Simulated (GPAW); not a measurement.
**O K ELNES/XANES of Rb2NiO2 (I4/mmm) from DFT**

Aim: the dependence of the O K near-edge features of Rb2NiO2 (I4/mmm) on volume.

Method: X-ray absorption from dipole matrix elements to empty bands, plane-wave PAW LDA+U, in GPAW 26.7.0.

**1. The structure**

The structure is tetragonal, space group I4/mmm (No. 139). The conventional cell has a = 4.166 Å, b = 4.166 Å, c = 13.146 Å, α = 90.00°, β = 90.00°, γ = 90.00°. Nearest to Rb lie 5 O at 2.86 to 2.97 Å. Nearest to Ni lie 2 O at 1.67 Å. Nearest to O lie 1 Ni at 1.67 Å and 5 Rb at 2.86 to 2.97 Å. Farther neighbours and most contacts between anions are not listed.

Coordinates:

```cif
data_structure
_symmetry_space_group_name_H-M 'P 1'
_symmetry_Int_Tables_number 1
_cell_length_a 7.2029
_cell_length_b 7.2029
_cell_length_c 7.2029
_cell_angle_alpha 146.381
_cell_angle_beta 146.381
_cell_angle_gamma 48.281
_cell_volume 114.08
loop_
_atom_site_label
_atom_site_type_symbol
_atom_site_fract_x
_atom_site_fract_y
_atom_site_fract_z
_atom_site_occupancy
Rb1 Rb 0.65490 0.65490 0.00000 1
Rb2 Rb 0.34510 0.34510 0.00000 1
Ni3 Ni 0.00000 0.00000 0.00000 1
O4 O 0.87270 0.87270 0.00000 1
O5 O 0.12730 0.12730 0.00000 1
```

**2. The field without a hole**

The ground state comes first: it tells whether the system has a gap, which decides how the excited electron is treated.

scf.py

```python
import numpy as np
from ase import Atoms
from ase.parallel import parprint, paropen
from gpaw import GPAW, PW, FermiDirac, Mixer, MixerDif, setup_paths
from gpaw.test import gen
setup_paths.insert(0, '.')
gen('O', name='nch1s', xcname='LDA', corehole=(1, 0, 0), write_xml=True)
from gpaw.mpi import world
world.barrier()

atoms = Atoms('Rb2NiO2',
    cell=[[-2.083, 2.083, 6.573],
     [2.083, -2.083, 6.573],
     [2.083, 2.083, -6.573]],
    scaled_positions=[[0.6549, 0.6549, 0],
     [0.3451, 0.3451, 0],
     [0, 0, 0],
     [0.8727, 0.8727, 0],
     [0.1273, 0.1273, 0]],
    magmoms=[0.0, 0.0, 2.0, 0.0, 0.0],
    pbc=True)
atoms.calc = calc = GPAW(legacy_gpaw=True, mode=PW(500, force_complex_dtype=True), xc='LDA', setups={'Ni': ':d,7', 3: 'nch1s'},
    kpts={'size': (8, 8, 8), 'gamma': True}, occupations=FermiDirac(0.05),
    charge=0, mixer=MixerDif(0.05, 8, 50), maxiter=150,
    convergence={'density': 0.0001, 'eigenstates': 1e-6}, txt='scf.txt')
energy = atoms.get_potential_energy() + calc.get_reference_energy()
ef = calc.get_fermi_level()
out = dict(energy=energy, fermi=ef, forces=atoms.get_forces().tolist(), magmoms=atoms.get_magnetic_moments().tolist())
parprint(f'all-electron energy {energy:.4f} eV, Fermi level {ef:.4f} eV')
ev = np.array([[calc.get_eigenvalues(k, s) for k in range(len(calc.get_ibz_k_points()))] for s in range(calc.get_number_of_spins())])
out['homo'], out['lumo'], out['counts'] = ev[ev < ef].max(), ev[ev > ef].min(), sorted(set((ev < ef).sum((0, 2)).tolist()))
out['filled'] = (ev[:, 0] < ef).sum(1).tolist()
import json
with paropen('out.json', 'w') as f:
    json.dump(out, f)
```

Launch:

```
$ OMP_NUM_THREADS=1 mpirun -n 4 gpaw python scf.py
```

Numbers of over 12 decimals in the logs are rounded to 6 here.

Log:

```text
Input parameters:
  convergence: {density: 0.0001,
                eigenstates: 1e-06}
  kpts: {gamma: True,
         size: (8, 8, 8)}
  maxiter: 150
  mixer: {backend: pulay,
          beta: 0.05,
          method: difference,
          nmaxold: 8,
          weight: 50}
  mode: {ecut: 500.0,
         force_complex_dtype: True,
         name: pw}
  occupations: {fixmagmom: False,
                name: fermi-dirac,
                width: 0.05}
  setups: {3: nch1s,
           Ni: :d,7}

Initialize ...

[... PAW data sets ...]

Reference energy: -207369.925427  # eV

Spin-polarized calculation.
Initial magnetic moment: 2.000000

[... convergence settings ...]
Symmetries present (total): 8
  [... symmetry matrices ...]

512 k-points: 8 x 8 x 8 Monkhorst-Pack grid + [1/16,1/16,1/16]
59 k-points in the irreducible part of the Brillouin zone
       k-points in crystal coordinates                weights
   0:     0.00000000    0.00000000    0.00000000          1/512
   1:     0.12500000   -0.12500000    0.00000000          4/512
   2:     0.12500000   -0.12500000    0.12500000          4/512
   3:     0.12500000    0.00000000    0.00000000          8/512
   4:     0.12500000    0.12500000   -0.12500000          2/512
   5:     0.25000000   -0.25000000    0.00000000          4/512
   6:     0.25000000   -0.25000000    0.12500000          8/512
   7:     0.25000000   -0.25000000    0.25000000          4/512
   8:     0.25000000   -0.12500000    0.00000000         16/512
   9:     0.25000000   -0.12500000    0.12500000          8/512
          ...
  58:     0.50000000    0.50000000    0.50000000          1/512

Wave functions: Plane wave expansion
  Cutoff energy: 500.000 eV
  Number of coefficients (min, max): 2855, 2936
  Pulay-stress correction: 0.000000 eV/Ang^3 (de/decut=0.000000)
  Using FFTW library
  Wavefunction extrapolation:
    Improved wavefunction reuse through dual PAW basis

Occupation numbers: Fermi-Dirac:
  width: 0.0500  # eV

Eigensolver
   Davidson(niter=2)

Densities:
  Coarse grid: 40*40*40 grid
  Fine grid: 80*80*80 grid
  Total Charge: 0.000000

Density mixing:
  Method: difference
  Backend: pulay
  Linear mixing parameter: 0.05
  old densities: 8
  Width of damping distribution: 1.1
  Damping of long wavelength oscillations: 50

[... Hamiltonian set-up ...]
Number of atoms: 5
Number of atomic orbitals: 30
Number of bands in calculation: 30
Number of valence electrons: 46
Bands to converge: occupied

... initialized

Initializing position-dependent things.

Density initialized from atomic densities
Creating initial wave functions:
  30 bands from LCAO basis set

       O

       Rb

       Rb

       O

       Ni

Atomic positions and initial magnetic moments

Positions:
   0 Rb     0.000000   -0.000000    8.609315    ( 0.0000,  0.0000,  0.0000)
   1 Rb     0.000000   -0.000000    4.536685    ( 0.0000,  0.0000,  0.0000)
   2 Ni     0.000000    0.000000    0.000000    ( 0.0000,  0.0000,  2.0000)
   3 O     -0.000000    0.000000   11.472514    ( 0.0000,  0.0000,  0.0000)
   4 O      0.000000   -0.000000    1.673486    ( 0.0000,  0.0000,  0.0000)

Unit cell:
           periodic     x           y           z      points  spacing
  1. axis:    yes   -2.083000    2.083000    6.573000    40     0.0993
  2. axis:    yes    2.083000   -2.083000    6.573000    40     0.0993
  3. axis:    yes    2.083000    2.083000   -6.573000    40     0.0736

  Lengths:   7.202924   7.202924   7.202924
  Angles:  146.381286 146.381286  48.280771

Effective grid spacing dv^(1/3) = 0.1212

iter:   1   -25.484742                   +2.0058
iter:   2   -25.810462   -0.73  -1.15    +2.0017
iter:   3   -24.477247   -0.71  -1.21    +1.9997
iter:   4   -24.410316   -1.25  -1.45    +2.0000
iter:   5   -24.722532   -1.37  -1.53    +2.0000
iter:   6   -24.598849   -1.73  -1.52    +2.0000
iter:   7   -24.518276   -1.93  -1.93    +2.0000
iter:   8   -24.508044   -3.37  -2.29    +2.0000
iter:   9   -24.561668   -3.27  -2.31    +2.0000
iter:  10   -24.545775   -2.70  -2.33    +2.0000
iter:  11   -24.542249c  -3.88  -2.36    +2.0000
iter:  12   -24.533550c  -2.75  -2.44    +2.0000
iter:  13   -24.531052c  -3.73  -2.88    +2.0000
iter:  14   -24.534474c  -4.00  -3.16    +2.0000
iter:  15   -24.533814c  -4.53  -3.00    +2.0000
iter:  16   -24.533750c  -4.03  -3.09    +2.0000
iter:  17   -24.534133c  -4.07  -3.33    +2.0000
iter:  18   -24.533937c  -4.37  -3.24    +2.0000
iter:  19   -24.533927c  -5.71  -3.89    +2.0000
iter:  20   -24.533904c  -6.26c -3.82    +2.0000
iter:  21   -24.533982c  -5.45  -3.66    +2.0000
iter:  22   -24.533973c  -6.16c -3.93    +2.0000
iter:  23   -24.533975c  -7.31c -4.09c   +2.0000

Converged after 23 iterations.

Dipole moment: (-0.000000, -0.000000, 0.000000) |e|*Ang

Total magnetic moment: (0.000000, 0.000000, 2.000000)
Local magnetic moments:
   0 Rb ( 0.000000,  0.000000,  0.001265)
   1 Rb ( 0.000000,  0.000000,  0.001265)
   2 Ni ( 0.000000,  0.000000,  1.575172)
   3 O  ( 0.000000,  0.000000,  0.143862)
   4 O  ( 0.000000,  0.000000,  0.143862)

Energy contributions relative to reference atoms: (reference = -207369.925427)

Kinetic:        +34.168803
Potential:      -29.183657
External:        +0.000000
XC:             -29.372215
Entropy (-ST):   -0.000000
Local:           -0.146906
SIC:             +0.000000
--------------------------
Free energy:    -24.533975
Extrapolated:   -24.533975

Spin contamination: 0.109103 electrons
Showing only first 2 kpts
                      Up                     Down
 Kpt  Band  Eigenvalues  Occupancy  Eigenvalues  Occupancy
  0    21      0.61342    1.00000      0.97889    1.00000
  0    22      1.68418    1.00000      4.72421    0.00000
  0    23      1.68418    1.00000      5.01900    0.00000
  0    24      4.40123    0.00000      5.01900    0.00000

  1    21      0.56736    1.00000      0.92605    1.00000
  1    22      1.47020    1.00000      4.94524    0.00000
  1    23      1.64907    1.00000      4.97869    0.00000
  1    24      4.73623    0.00000      5.02675    0.00000

Fermi level: 2.85706

Gap: 2.717 eV
Transition (v -> c):
  (s=0, k=0, n=23, [0.00, 0.00, 0.00]) -> (s=0, k=0, n=24, [0.00, 0.00, 0.00])
No difference between direct/indirect transitions

Forces in eV/Ang:
  0 Rb   -0.00000   -0.00000    0.08122
  1 Rb    0.00000    0.00000   -0.08122
  2 Ni   -0.00000   -0.00000    0.00000
  3 O     0.00000    0.00000   -0.43205
  4 O     0.00000    0.00000    0.43205
Scalar-relativistic atomic LDA calculation for O (Oxygen, Z=8)
Core hole in 1s state (1s occupation: 2.0)
300 radial gridpoints.
|------------------------------------------------|
|------------------------------------------------|
[... the atom generator's iteration count ...]

Energy contributions:
-------------------------
Kinetic:      +74.266897
XC:            -7.772280
Potential:   -141.018865
-------------------------
Total:        -74.524248

state      eigenvalue         ekin         rmax
-----------------------------------------------
1s^2.0 :   -18.772897    28.821965        0.130
2s^2.0 :    -0.872866     3.204810        0.874
2p^4.0 :    -0.337925     2.553337        0.813
-----------------------------------------------
(units: Bohr and Hartree)

Generating PAW setup
Kinetic energy of the core from tauc = 57.689706
Cutoffs:
rc(s)=1.300
rc(p)=1.130
rc(d)=1.170
rc(vbar)=1.300
rc(comp)=1.260
rc(nct)=1.300

Kinetic energy of the core states: 57.643930
Charge: 0.0
Core electrons: 2.0
Valence electrons: 6.0
Pseudo-core charge: 0.000776
Shape function alpha=6.299
Pseudo-electron charge 5.666261
state    eigenvalue         norm
--------------------------------
2s(2) :    -0.872866     1.079797
*s    :     0.127134
2p(4) :    -0.337925     0.876472
*p    :     0.662075
*d    :     0.000000
--------------------------------

Diagonalizing with gridspacing h=0.050

state   all-electron     PAW
-------------------------------
2s:      -0.872866    -0.873954
2p:      -0.337925    -0.341740
*d:                    0.050276
*f:                    0.077289
-------------------------------
all-electron energy -207394.4594 eV, Fermi level 2.8571 eV
```

Elapsed: 3.3 min, on 4 MPI ranks of Arm Neoverse V1, shared host; peak memory 0.53 GiB; 13 min of CPU time.

The mesh shows a gap of 2.72 eV, so the hole is first treated in a charged cell, without the excited electron.

Site moments (μB): 0.00, 0.00, 1.57, 0.14, 0.14.

**3. Reference energy of the supercell**

The photon energy needs a difference of total energies, so the cell and mesh of the coming hole run are first run without a hole.

Changes to scf.py since step 2:

```diff
@@ -10,15 +10,20 @@
 
-atoms = Atoms('Rb2NiO2',
-    cell=[[-2.083, 2.083, 6.573],
-     [2.083, -2.083, 6.573],
-     [2.083, 2.083, -6.573]],
-    scaled_positions=[[0.6549, 0.6549, 0],
-     [0.3451, 0.3451, 0],
+atoms = Atoms('Rb4Ni2O4',
+    cell=[[4.166, -4.166, 0],
+     [4.166, 4.166, 0],
+     [-2.083, 2.083, 6.573]],
+    scaled_positions=[[0.6549, 0, 0.3098],
+     [0.1549, 0.5, 0.3098],
+     [0.3451, 0, 0.6902],
+     [0.8451, 0.5, 0.6902],
      [0, 0, 0],
-     [0.8727, 0.8727, 0],
-     [0.1273, 0.1273, 0]],
-    magmoms=[0.0, 0.0, 2.0, 0.0, 0.0],
+     [0.5, 0.5, 0],
+     [0.8727, 0, 0.7454],
+     [0.3727, 0.5, 0.7454],
+     [0.1273, 0, 0.2546],
+     [0.6273, 0.5, 0.2546]],
+    magmoms=[0.0, 0.0, 0.0, 0.0, 2.0, 2.0, 0.0, 0.0, 0.0, 0.0],
     pbc=True)
-atoms.calc = calc = GPAW(legacy_gpaw=True, mode=PW(500, force_complex_dtype=True), xc='LDA', setups={'Ni': ':d,7', 3: 'nch1s'},
-    kpts={'size': (8, 8, 8), 'gamma': True}, occupations=FermiDirac(0.05),
+atoms.calc = calc = GPAW(legacy_gpaw=True, mode=PW(500, force_complex_dtype=True), xc='LDA', setups={'Ni': ':d,7', 6: 'nch1s'},
+    kpts={'size': (3, 3, 3), 'gamma': True}, occupations=FermiDirac(0.02),
     charge=0, mixer=MixerDif(0.05, 8, 50), maxiter=150,
```

Log:

```text
Input parameters:
  convergence: {density: 0.0001,
                eigenstates: 1e-06}
  kpts: {gamma: True,
         size: (3, 3, 3)}
  maxiter: 150
  mixer: {backend: pulay,
          beta: 0.05,
          method: difference,
          nmaxold: 8,
          weight: 50}
  mode: {ecut: 500.0,
         force_complex_dtype: True,
         name: pw}
  occupations: {fixmagmom: False,
                name: fermi-dirac,
[...]
warnings.warn(
<dir> UserWarning: Using symmetrized grid: (40,32,40).

  warnings.warn('Using symmetrized grid: ({},{},{}).\n'.format(*N_c))
<dir> UserWarning: Using symmetrized grid: (40,32,40).

  warnings.warn('Using symmetrized grid: ({},{},{}).\n'.format(*N_c))
<dir> UserWarning: Using symmetrized grid: (40,32,40).

  warnings.warn('Using symmetrized grid: ({},{},{}).\n'.format(*N_c))
all-electron energy -414788.9203 eV, Fermi level 2.5709 eV
[key lines of the parts left out:]
Converged after 50 iterations.
Dipole moment: (-0.000000, 0.000000, 0.000000) |e|*Ang
Free energy:    -49.069458
Fermi level: 2.57094
```

It took 2.5 min on 4 MPI ranks; peak memory 0.47 GiB; 10 min of CPU time.

Reference energy: -414788.920 eV with the cores included.

(Continued in part 2 of 3.)

[Banner, clock and machine lines of the logs are left out without a mark of their own.]

[Logs are printed without paths, hosts, clocks, repeated set-up lines and the standing remarks that a program may print on its own settings, such as how far it seeks lower states.]

[Hosts, paths, dates, database ids (printed as entryN), source tags and the programs' standing remarks are cut or masked in the printed files.]

[Lists of maxima count a maximum above −3 eV only where it reaches 4 % of the highest in the window and stands out from its surroundings by 2 % of it (1.5 % where it reaches 55 %); shoulders and weaker maxima are passed over, and of the rest the first, up to two pre-edge ones and the few strongest are named.]
